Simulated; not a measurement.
# Is Re-Ti stack of (111) layers a stable metal?, part 2 of 3

The plan: relax Re-Ti stack of (111) layers, check its phonons, and, if the lattice is stable, compute its Eliashberg function and ρ(T).

DFT PBEsol, scalar-relativistic, plane waves, PAW; PAW set soft_1.

So far. Step 3 (Relaxation): Little changed from the start: no atom moved by 0.005 Å and no cell edge by 0.1 %. Step 4 (Relaxing tightly for phonons): Little changed from the start: no atom moved by 0.005 Å and no cell edge by 0.1 %.

### 5. Phonons by linear response: q 2×2×1, k 8×8×1

Before any scattering is computed, the phonons show whether the structure is a minimum.

File input.yaml:

```yaml
crystal:
  lattice:
    - [2.6494961245, 2.617e-06, 0.0]
    - [-1.3247503286, 2.2945296426, 0.0]
    - [0.0, 0.0, 28.5726751719]
  atoms:
    - { symbol: Re, position: [0.0, 0.0, 0.1933186032] }
    - { symbol: Ti, position: [0.3333333333, 0.6666666667, 0.2751828556] }
  periodic: [true, true, false]
kpoints:
  mp_grid: { grid: [8, 8, 1] }
hamiltonian:
  xc: pbesol
  pseudopotentials: { kind: paw, paw: { folder: soft_1 }, xc_functional: pbe }
scf:
  occupations: { method: methfessel_paxton, width: 0.2 }
output:
  eigenvalues: true
phonons:
  method: dfpt
  qmesh: [2, 2, 1]
  temperatures: { t_max: 1000, t_step: 50 }
  qpath:
    path:
      - [0.0, 0.0, 0.0]
      - [0.5, 0.0, 0.0]
      - [0.33333333, 0.33333333, 0.0]
      - [0.0, 0.0, 0.0]
    npoints: 10
```

On the command line:

```bash
$ dft run input.yaml --threads 4 --pin off --max-ram 12288MiB --backend cpu --events-out ev --progress --plain --runs-dir out
```

Numbers of over 12 decimals in the logs are rounded to 6 here.

The program printed:

```text
[...]
Crystal: 2 atoms, lattice volume = 173.703 Å³
Basis set: ecut = 420 eV, 3473 PW (Γ), exchange–correlation on 36×36×384 points (8 copies of the dense FFT grid, shifted against one another)
Bands: 18, of which v1, the nominal top of the filled ones, is band 14 counted from 1 (13 counted from 0)
Symmetry: 6 space group operations
k-points: 10 of 64 (time reversal used)
[...]
SCF iter   1: F=—  HF=-13211.942626 eV  |F-HF|=—  |Δ(HF+E_count)|=         —  Δρ=3.89e-2  dr2=1.86e1  ethr=3.10e-3  ⟨swp⟩=13.2  Hψ=1649  notcnv=0
[...]
SCF iter  14: F=-13210.094501 eV  HF=-13210.094501 eV  |F-HF|=3.67e-10  |Δ(HF+E_count)|=   1.50e-9  S|Δr|=    0.00e0  Δρ=3.64e-8  dr2=1.77e-12  ethr=1.00e-12  ⟨swp⟩=16.1  Hψ=1626  notcnv=0
SCF 1 converged in 14 iterations: F = -13210.094501 eV  dr2 = 1.77e-12
[...]
phonons: the bands overlap, so this run is a metal and interpolates without the dipole-dipole term. If the crystal is really an insulator or semiconductor, its LO-TO splitting is missing
NSCF: frozen V_eff on 10 k-points
WARN: eigensolver did not converge (k=2): 1 band(s) unlocked after 2 eigensolves, warm-restarted (20 sweeps on the last) at ethr=1.11e-12 eV (storage-precision floor; scheduled 1.00e-12 eV) (lowest unlocked band 17, counted from 0; max residual 5.58e-5 eV among the unlocked bands, 5.58e-5 eV over every band; other slots of this pass that fall short are told together in one closing line; warning suppressed until the next SCF loop or pass starts)
WARN: eigensolver did not converge in 3 slots of this pass, the one above among them; of largest residual over every band (k=4): 1 band(s) unlocked (lowest unlocked band 17, counted from 0; max residual 1.09e-4 eV among the unlocked bands, 1.09e-4 eV over every band); of lowest unlocked band (k=2): band 17
[...]
DFPT response loops at q = (0, 0, 0) (fractional): preconditioner auto → none (partly filled bands, converged f_vac=0.750); β = 0.50; Broyden in place of MSR1
[...]
SCF converged after 14 iterations
Stability not checked: this state was not tested for a lower state beside it, because cold or Methfessel-Paxton smearing, or corrected tetrahedra, fill the levels in a way that the test cannot read (fill_not_monotonic; see scf.lower_state_search)
Free energy (F): -13210.094501 eV
[...]
Internal energy: -13210.085355 eV  (E = F + TS)
E sigma→0 (E₀):  -13210.092214 eV
Entropy (-TS):   -0.009146 eV (-4.573 meV/atom)
Fermi energy:    -4.969475 eV
[...]
--- Band table (eV; the first three rows and the last of 10) ---
  k-point 0: bands = [... 10 lower, -6.8488, -6.3047, -6.3047, -5.4010, -4.8441, -3.9908, -3.9908, -2.5703]
  k-point 1: bands = [... 10 lower, -6.8884, -6.6545, -5.8613, -5.6541, -5.0137, -4.2274, -3.6871, -2.7334]
  k-point 2: bands = [... 10 lower, -7.2673, -6.9656, -6.1443, -4.9836, -4.0556, -3.9703, -3.5788, -2.5010]
  k-point 9: bands = [... 10 lower, -6.8999, -6.7162, -6.1208, -5.0850, -4.5717, -3.1769, -2.4250, -1.9104]
--- Phonons (Γ-DFPT): 4 representative perturbations + reference (Σ response iterations 23) ---
  ASR residual: 1.823e-5 → 0.000e0 eV/Å²; symmetrization residual: 2.304e-5 eV/Å²
  ASR residual per site (eV/Å²): 1.03e-5 1.82e-5
  Γ frequencies (cm⁻¹): -58.31 -58.31 0.00 0.00 0.00 224.33
--- Phonons (arbitrary-q DFPT): 2 irreducible q on the 2×2×1 mesh ---
  q = [0.0000, 0.0000, 0.0000] (star 1, of the zone-centre solve; hermiticity 3.81e-6, symmetrization 1.63e-6): -58.31 -58.31 -0.00 -0.00 0.00 224.33
  q = [0.0000, -0.5000, 0.0000] (star 3, 6 solved perturbations in 178 linear systems a pass and spin channel, the states on 34 of 64 k-point pairs; hermiticity 5.16e-7, symmetrization 1.84e-7): -169.87 -142.21 -140.03 50.64 76.32 210.42
  sum rule: each row above includes the acoustic sum rule's correction from the zone centre's row sums; it moved no ω² by more than (0.32 cm⁻¹)²
  mesh force constants: q→R imaginary residual 1.70e-17; ASR residual 1.823e-5 → 0.000e0 eV/Å²; symmetrization residual 8.882e-15 eV/Å²
  interpolated dispersion: 31 rows × 6 modes
  density of states and harmonic sums: on the 28×28×1 q-mesh, interpolated from the force constants of a 2×2×1 supercell (no non-analytic term)
  largest difference from the sums on the solved wave vectors: F 1.12e-1 eV, S 1.58e-4 and C_V 4.70e-5 eV/K
  zero-point energy: 0.020926 eV/cell   skipped modes (ω ≤ 0): 238, of them read as no rigid motion or as one in doubt: 235 (2.960e0 modes/cell left out, lowest -185.44 cm⁻¹)   left out of the sums: 4.94e-1 of the cell's modes: C_V's classical limit lies that fraction below 3 k_B per atom; for a crystal, a wire or a layer, F and S can be off by more, and a phonons.interpolated_qmesh denser along its periods is the remedy for the sampling
```

Run time: 36 s. Hardware: 4 threads of Arm Neoverse V1, shared host; peak memory 0.74 GiB.

In the SCF lines HF is the Harris–Foulkes energy and dr2 the Hartree energy of the density residual, in eV; the loop may stop once dr2 is under the threshold and the program's other checks hold. Hψ counts applications of the Hamiltonian.

This step gave:

| Item | Value |
| --- | --- |
| share of imaginary modes in the plain interpolation between solved wavevectors | 0.4951 |
| highest frequency, solved or plainly interpolated | 224.3 cm⁻¹ |

Solved on the 2×2×1 mesh alone; all other wavevectors are interpolated. The phonon branches at the labelled points (cm⁻¹):

| point | branch 1 | branch 2 | branch 3 | branch 4 | branch 5 | branch 6 |
| --- | --- | --- | --- | --- | --- | --- |
| Γ | -58 | -58 | 0 | 0 | 0 | 224 |
| halfway | -123 | -109 | -66 | 38 | 133 | 162 |
| M | -170 | -142 | -140 | 51 | 76 | 210 |
| halfway | -177 | -147 | -131 | 59 | 96 | 196 |
| K | -186 | -152 | -129 | 43 | 156 | 157 |
| halfway | -135 | -113 | -82 | 58 | 119 | 163 |
| Γ | -58 | -58 | 0 | 0 | 0 | 224 |

The phonon branches as a text plot (rows in cm⁻¹):

```
    216 |*****            ******                             ****
    199 |     **        **      ****                       **
    182 |       **  ****            ****     *******     **
    165 |         **                    *****       *****
    147 |                               ***
    130 |         **                  **   **         ***
    113 |       **  **              **       **     **
     96 |     **      **           *           *****     **
     79 |               ***********            *****       **
     62 |   **                 ******        **     **
     45 |         *************      ********         ***
     28 | **  ****                                       *******
     11 | ****
     -6 |*                                                 ******
    -23 |     **                                         **
    -40 |       **
    -58 |***      **                                  ***    ****
    -75 |   **                                      **     *****
    -92 |     ****  **                                *******
   -109 |       ****  **                          ****   **
   -126 |         ********        ******************  ***
   -143 |           **********************************
   -160 |               ****                   ***
   -177 |                   *******************
         Γ                   M           K                      Γ
```

Lowest modes at the softest wavevector of the mesh. Modes at q = (0.500, 0.000, 0.000), with each element's share of the kinetic energy (negative means imaginary):

| mode | frequency (cm⁻¹) | Re % | Ti % |
| --- | --- | --- | --- |
| 1 | -169.9 | 3 | 97 |
| 2 | -142.2 | 19 | 81 |
| 3 | -140.0 | 34 | 66 |
| 4 | 50.6 | 81 | 19 |
| 5 | 76.3 | 64 | 36 |
| 6 | 210.4 | 99 | 1 |

Displacements in mode 1 (-169.9 cm⁻¹), the largest set to 1, in the home cell:
```
Re1  0.05  0.03  0.07
Ti2 -0.26 -0.15  1.00
```

Displacements in mode 5 (76.3 cm⁻¹), the largest set to 1, in the home cell:
```
Re1  0.01  0.01  0.87
Ti2 -1.00 -0.58 -0.60
```

Among the solved wavevectors the lowest mode, translations apart, is -170 cm⁻¹, imaginary.

### 6. Phonons: q 3×3×1, k 9×9×1

An imaginary mode on so few k-points may come from the sampling, so the phonons are repeated with another q and k mesh.

input.yaml: that of step 5 with these lines changed.

```diff
@@ -10,3 +10,3 @@
 kpoints:
-  mp_grid: { grid: [8, 8, 1] }
+  mp_grid: { grid: [9, 9, 1] }
 hamiltonian:
@@ -20,3 +20,3 @@
   method: dfpt
-  qmesh: [2, 2, 1]
+  qmesh: [3, 3, 1]
   temperatures: { t_max: 1000, t_step: 50 }
```

The program printed:

```text
[...]
Crystal: 2 atoms, lattice volume = 173.703 Å³
Basis set: ecut = 420 eV, 3473 PW (Γ), exchange–correlation on 36×36×384 points (8 copies of the dense FFT grid, shifted against one another)
Bands: 18, of which v1, the nominal top of the filled ones, is band 14 counted from 1 (13 counted from 0)
Symmetry: 6 space group operations
k-points: 12 of 81 (time reversal used)
[...]
SCF iter   1: F=—  HF=-13211.905984 eV  |F-HF|=—  |Δ(HF+E_count)|=         —  Δρ=3.77e-2  dr2=1.39e1  ethr=3.10e-3  ⟨swp⟩=12.6  Hψ=1931  notcnv=0
[...]
SCF iter  14: F=-13210.104623 eV  HF=-13210.104623 eV  |F-HF|=4.98e-10  |Δ(HF+E_count)|=   3.99e-9  S|Δr|=    0.00e0  Δρ=3.86e-8  dr2=4.51e-12  ethr=1.00e-12  ⟨swp⟩=16.6  Hψ=1926  notcnv=0
SCF 1 converged in 14 iterations: F = -13210.104623 eV  dr2 = 4.51e-12
[...]
SCF converged after 14 iterations
[...]
Free energy (F): -13210.104623 eV
[...]
Internal energy: -13210.100814 eV  (E = F + TS)
E sigma→0 (E₀):  -13210.103671 eV
Entropy (-TS):   -0.003810 eV (-1.905 meV/atom)
Fermi energy:    -5.018519 eV
[...]
--- Band table (eV; the first three rows and the last of 12) ---
  k-point 0: bands = [... 10 lower, -6.8829, -6.2238, -6.2238, -5.4654, -4.8670, -4.0449, -4.0449, -2.6009]
  k-point 1: bands = [... 10 lower, -6.7455, -6.6863, -5.7429, -5.7097, -5.1223, -4.2301, -3.7890, -2.7479]
  k-point 2: bands = [... 10 lower, -7.1886, -6.9585, -6.2547, -5.0058, -4.3026, -4.2912, -3.6095, -2.6249]
  k-point 11: bands = [... 10 lower, -6.8177, -6.8100, -6.7955, -4.8690, -4.8504, -3.4271, -2.4973, -2.0151]
[...]
ASR residual: 2.352e-5 → 0.000e0 eV/Å²; symmetrization residual: 2.443e-5 eV/Å²
  ASR residual per site (eV/Å²): 2.35e-5 1.31e-5
  Γ frequencies (cm⁻¹): -76.08 -76.08 0.00 0.00 0.00 224.21
--- Phonons (arbitrary-q DFPT): 3 irreducible q on the 3×3×1 mesh ---
[...]
interpolated dispersion: 31 rows × 6 modes
[...]
```

Elapsed: 86 s, on 4 threads; peak memory 0.98 GiB.

Numbers from this step:

```yaml
share_of_imaginary_modes_in_the_plain_interpolation_between_solved_wavevectors: 0.3069
highest_frequency_solved_or_plainly_interpolated: 252 cm⁻¹
```

Solved on the 3×3×1 mesh alone; all other wavevectors are interpolated. Phonon branches along the path, in cm⁻¹:

| point | branch 1 | branch 2 | branch 3 | branch 4 | branch 5 | branch 6 |
| --- | --- | --- | --- | --- | --- | --- |
| Γ | -76 | -76 | 0 | 0 | 0 | 224 |
| halfway | -114 | -78 | 32 | 117 | 155 | 234 |
| M | -119 | -35 | 16 | 136 | 220 | 252 |
| halfway | -42 | 40 | 74 | 130 | 202 | 244 |
| K | 53 | 62 | 131 | 158 | 172 | 229 |
| halfway | -94 | -79 | 58 | 122 | 163 | 234 |
| Γ | -76 | -76 | 0 | 0 | 0 | 224 |

The phonon branches as a text plot (rows in cm⁻¹):

```
    244 |             ****************         ***
    229 |*************                *********   ***************
    213 |               ***********
    198 |             **           **
    182 |           **               ****  *********
    167 |                                **         **
    151 |         **                  *******
    135 |           ******************  ***       **  ***
    120 |       ****                  **   *******  **
    104 |     **                     *                *****
     89 |       **                  *      *******
     73 |   ****                   ******         **     ****
     58 |                         *      **    ***  **     **
     42 | ****                 *** *    *             ***    ***
     27 |       ************  *       **                 **
     11 |     **            **                               ***
     -4 |*****                             **                   *
    -20 |                            *                     *****
    -35 |                   *********
    -51 |                 **                 **   **
    -67 | ******      ****        *                        *****
    -82 |*****  ******                         ******************
    -98 |     **                **                  *******
   -113 |       ****************
         Γ                   M           K                      Γ
```

Lowest modes at the softest wavevector of the mesh. Modes at q = (-0.333, 0.000, 0.000), with each element's share of the kinetic energy (negative means imaginary):

| mode | frequency (cm⁻¹) | Re % | Ti % |
| --- | --- | --- | --- |
| 1 | -120.6 | 7 | 93 |
| 2 | -73.4 | 55 | 45 |
| 3 | 32.0 | 93 | 7 |
| 4 | 139.2 | 44 | 56 |
| 5 | 191.9 | 86 | 14 |
| 6 | 238.5 | 14 | 86 |

Displacements in mode 1 (-120.6 cm⁻¹), the largest set to 1, in the home cell (x, y, z of the real part, then of the imaginary part):
```
Re1  0.05 -0.09  0.00 -0.06  0.11  0.00
Ti2 -0.58  1.00  0.00 -0.01  0.01  0.00
```

Displacements in mode 6 (238.5 cm⁻¹), the largest set to 1, in the home cell (x, y, z of the real part, then of the imaginary part):
```
Re1  0.05  0.03 -0.20  0.12  0.07  0.16
Ti2  0.99  0.57  0.21  0.14  0.08 -0.80
```

The modes has structure finer than the step of the table below, so its rows give means over 20 cm⁻¹, whole bins alone (the curve runs from -131 to 269 cm⁻¹). Peaks (cm⁻¹: height): Re -78.0: 0.0213, 32.7: 0.0234, 52.8: 0.0174, 67.9: 0.0163, 83.0: 0.0160, 135.8: 0.0222, 186.1: 0.0184; Ti -115.7: 0.0204, -100.6: 0.0200, -75.5: 0.0254, 133.3: 0.0253, 236.4: 0.0536.

Phonopy on the run's constants, 21x21x1 mesh, Gaussian sigma 2.9 cm⁻¹. The modes by wavenumber; means over each step; values in 1/cm⁻¹/cell:

| wavenumber (cm⁻¹) | Re | Ti |
| --- | --- | --- |
| -120 | 8.8e-4 | 0.0101 |
| -100 | 0.00130 | 0.0166 |
| -80 | 0.0128 | 0.0180 |
| -60 | 0.00667 | 0.00821 |
| -40 | 0.00502 | 0.00552 |
| -20 | 0.00311 | 0.00240 |
| 0 | 0.00168 | 2.4e-4 |
| 20 | 0.00746 | 0.00115 |
| 40 | 0.0153 | 0.00225 |
| 60 | 0.0129 | 0.00489 |
| 80 | 0.0118 | 0.00462 |
| 100 | 0.00584 | 0.00410 |
| 120 | 0.0101 | 0.00854 |
| 140 | 0.0139 | 0.0146 |
| 160 | 0.00429 | 0.00128 |
| 180 | 0.0125 | 0.00170 |
| 200 | 0.0125 | 0.00156 |
| 220 | 0.00682 | 0.00607 |
| 240 | 0.00492 | 0.0355 |

[end of part 2 of 3]

[Logs are printed without paths, hosts, clocks, repeated set-up lines and the standing remarks that a program may print on its own settings, such as how far it seeks lower states.]

[Hosts, paths, dates, database ids (printed as entryN), source tags and the programs' standing remarks are cut or masked in the printed files.]
